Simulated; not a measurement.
# Barriers and T(E) in SiC/AlN/NbN, part 6 of 6

Aim: where the metal's Fermi level sits in the semiconductor's gap in SiC/AlN/NbN, and what the stack passes. The semiconductor is SiC zinc blende(111), undoped, with its far face capped by hydrogen, and the metal is NbN rock salt(111), with AlN zinc blende(111) between them (whole bilayers). After relaxation the nearest pair at the metal is Nb–Al at 3.14 Å, at a slant. The common net has a side of 3.111 Å, which strains the semiconductor by +0.4 %, the layer between by +0.0 % and the metal by -0.5 %, against typed lattice constants near PBE's. The first steps treat the bulk crystals alone.

PBE DFT, plane waves, PAW files (the session's first sound run).

So far, transmission at the Fermi level (a spin, zone mean): step 5 (T(E) from the semiconductor into the metal, atomic planes …, PBE) 0.00108; step 6 (35 atoms, atomic planes in the barrier 6, gap between the …, PBE) 0.00114; step 7 (37 atoms, atomic planes in the barrier 8, gap between the …, PBE) 2.9e-4; step 9 (PBEsol) 0.00134. Also channels of the lower lead: step 5 0.0278; step 9 0.0278.

### Step 10. A check of the settings: output.transmission.temperature = 150.0 (continued)

Level of this step: PBE DFT, plane waves, PAW files; ballistic transmission by layer matching between semi-infinite leads; changed: output.transmission.temperature = 150.0.

One spin. Table of transmission, zone mean by energy, zero at the Fermi level:

energy (eV), transmission, zone mean and a bar:
```
   -2.400      0.003 #
   -2.200      0.006 #
   -2.000      0.037 ##########
   -1.800      0.018 #####
   -1.600      0.003 #
   -1.400      0.000 
   -1.200      0.000 
   -1.000      0.000 
   -0.800      0.000 
   -0.600      0.000 
   -0.400      0.000 
   -0.200      0.000 
    0.000      0.001 
    0.200      0.009 ##
    0.400      0.022 ######
    0.600      0.011 ###
    0.800      0.022 ######
    1.000      0.069 ##################
    1.200      0.055 ##############
    1.400      0.085 ######################
    1.600      0.088 #######################
    1.650      0.104 ###########################
    1.800      0.089 #######################
    1.900      0.115 ##############################
    2.000      0.080 #####################
    2.200      0.073 ###################
    2.300      0.080 #####################
    2.400      0.063 ################
```

One spin. Table of open channels, zone mean by energy, zero at the Fermi level:

| energy (eV) | lower lead | upper lead |
| --- | --- | --- |
| -2.50 | 0.991 | 0.731 |
| -2.35 | 0.75 | 0.75 |
| -2.25 | 0.657 | 0.824 |
| -2.10 | 0.565 | 0.935 |
| -1.95 | 0.435 | 1.01 |
| -1.80 | 0.287 | 1.09 |
| -1.70 | 0.194 | 1.15 |
| -1.55 | 0.0648 | 1.15 |
| -1.40 | 0 | 1.28 |
| -1.30 | 0 | 1.35 |
| -1.15 | 0 | 1.33 |
| -1.00 | 0 | 1.46 |
| -0.90 | 0 | 1.5 |
| -0.75 | 0 | 1.48 |
| -0.60 | 0 | 1.57 |
| -0.45 | 0 | 1.74 |
| -0.35 | 0 | 1.80 |
| -0.20 | 0 | 1.83 |
| -0.05 | 0.00926 | 1.78 |
| 0.00 | 0.0278 | 1.67 |
| 0.05 | 0.0278 | 1.80 |
| 0.20 | 0.0648 | 1.82 |
| 0.35 | 0.120 | 1.91 |
| 0.45 | 0.120 | 1.95 |
| 0.60 | 0.139 | 2.04 |
| 0.75 | 0.176 | 2.15 |
| 0.90 | 0.213 | 2.32 |
| 1.00 | 0.306 | 2.40 |
| 1.15 | 0.306 | 2.43 |
| 1.30 | 0.343 | 2.43 |
| 1.40 | 0.361 | 2.68 |
| 1.55 | 0.472 | 2.39 |
| 1.70 | 0.528 | 2.34 |
| 1.80 | 0.528 | 2.44 |
| 1.95 | 0.602 | 2.17 |
| 2.10 | 0.639 | 2.02 |
| 2.25 | 0.713 | 1.70 |
| 2.35 | 0.769 | 1.63 |
| 2.50 | 0.898 | 1.55 |

Transmission over k1 and k2. At 0.0000 eV from the Fermi level.

Ten even steps from '_' (0.00 × 1e-2) to '@' (4.62 × 1e-2):
```
__@@______________@@________________
____________________________________
____________________________________
____________________________________
____________________________________
____________________________________
____________________________________
____________________________________
++@@______________________________@@
____________________________________
____________________________________
____________________________________
____________________________________
____________________________________
____________________________________
____________________________________
__________________@@______________@@
++________________++________________
```
Columns: k1 (b1) from -0.5 to 0.444; rows upwards: k2 (b2) from -0.5 to 0.444.

Projected DOS an atom over height of the atomic layer and energy from the Fermi level. Layers: H C Si C Si C Si C Si C Si C Si C Si N Al N Al Nb N Nb N Nb N Nb N Nb N Nb N Nb N; projections on atoms miss part of the total, and the computed bands can run out at the top of the range; a column is the mean of 3 neighbouring layers, the last of those left over.

Ten even steps from '_' (0.00 states/eV) to '@' (1.47 states/eV), each cell a mean:
```
..__________::::..::..
....::......++==--==::
..::::::--::----::==..
....::::::::::--::----
..____......::==--++++
____..______--%%==%%++
________..__==@@**@@==
____________--##==##--
____________::++--==::
____________::--::==::
____________----::--..
____________::--::--::
____________::::..::--
__..______..==::..::##
..::..::__..::......++
::==::--..--....__..::
::==::==::--________::
::==--==--==______..==
::==--==--**..__..____
::----==::==..::::::..
::::::------::--==----
::::::::::--++##@@%%**
```
Columns: height of the atomic layer (Å) from 7.94 to 46.8 (not evenly spaced); rows upwards: energy from the Fermi level (eV) from -6 to 5.

The temperature enters the conductance and not T(E) itself. This run's window or step doesn't suffice for the thermal average, so it gives no conductance. At one or more of this run's solves the program warned of density in the dipole ramp over its bound, where dipole, forces and levels can be off.

### Step 11. Summary of results

```
valence edge of the semiconductor lead against the Fermi level, 4 planes    : -1.50 eV
conduction edge of the semiconductor lead against the Fermi level, 4 planes : -0.10 eV
valence edge of the semiconductor lead against the Fermi level, 6 planes    : -1.50 eV
conduction edge of the semiconductor lead against the Fermi level, 6 planes : -0.10 eV
valence edge of the semiconductor lead against the Fermi level, 8 planes    : -1.50 eV
conduction edge of the semiconductor lead against the Fermi level, 8 planes : -0.10 eV
valence edge of the semiconductor lead against the Fermi level, PBEsol      : -1.40 eV
conduction edge of the semiconductor lead against the Fermi level, PBEsol   : -0.10 eV
```

The metal's Fermi level lies at the conduction edge of the semiconductor (edges at -1.50 and -0.10 eV), so no Schottky barrier is left for electrons in the semiconductor, and the layer between limits the current. The edges are read from the typed mesh and energy grid, to 0.05 eV at best; the semiconductor's potential still steps by 91 meV a period, so they depend on where the lead is cut. Adding 4 atomic planes to the layer under the metal moves the conduction edge by +0.00 eV, about one grid step or less. PBEsol moves the edges to -1.40 and -0.10 eV, 1.30 eV apart on the grid against 1.40 eV. The semiconductor is undoped and only a few nanometres thick, with its far face capped by hydrogen. A semilocal functional narrows gaps, and the two barriers add up to the gap, so their sum is too small. No spin-orbit coupling, phonons, disorder or image charges enter; the interfaces are ordered, one cell wide and lattice-matched by strain. Semilocal gaps are too small, which can bring a band edge of the barrier nearer to the Fermi level than it is.

Measured cost of this study's runs, whether or not they are used above (cutoff 420 eV), all on 4 threads of Arm Neoverse V2, shared host:

| run | level | formula | atoms | k-mesh | wall time |
| --- | --- | --- | --- | --- | --- |
| cell relaxation | PBE | SiC | 6 | 12×12×4 | 7.4 s |
| cell relaxation | PBE | NbN | 6 | 12×12×4 | 6.1 s |
| relaxation of atoms | PBE | Nb3Al3Si3HC3N5 | 18 | 8×8×1 | 30 s |
| SCF, transmission and DOS | PBE | Nb7Al2Si7HC7N9 | 33 | 12×12×1 | 2.6 min |
| SCF, transmission and DOS | PBE | Nb7Al3Si7HC7N10 | 35 | 12×12×1 | 2.7 min |
| SCF, transmission and DOS | PBE | Nb7Al4Si7HC7N11 | 37 | 12×12×1 | 2.7 min |
| SCF, transmission and DOS | PBEsol | Nb7Al2Si7HC7N9 | 33 | 12×12×1 | 2.4 min |
| SCF, transmission and DOS (altered settings) | PBE | Nb7Al2Si7HC7N9 | 33 | 12×12×1 | 2.6 min |

[Logs are printed without paths, hosts, clocks, repeated set-up lines and the standing remarks that a program may print on its own settings, such as how far it seeks lower states.]

[Hosts, paths, dates, database ids (printed as entryN), source tags and the programs' standing remarks are cut or masked in the printed files.]
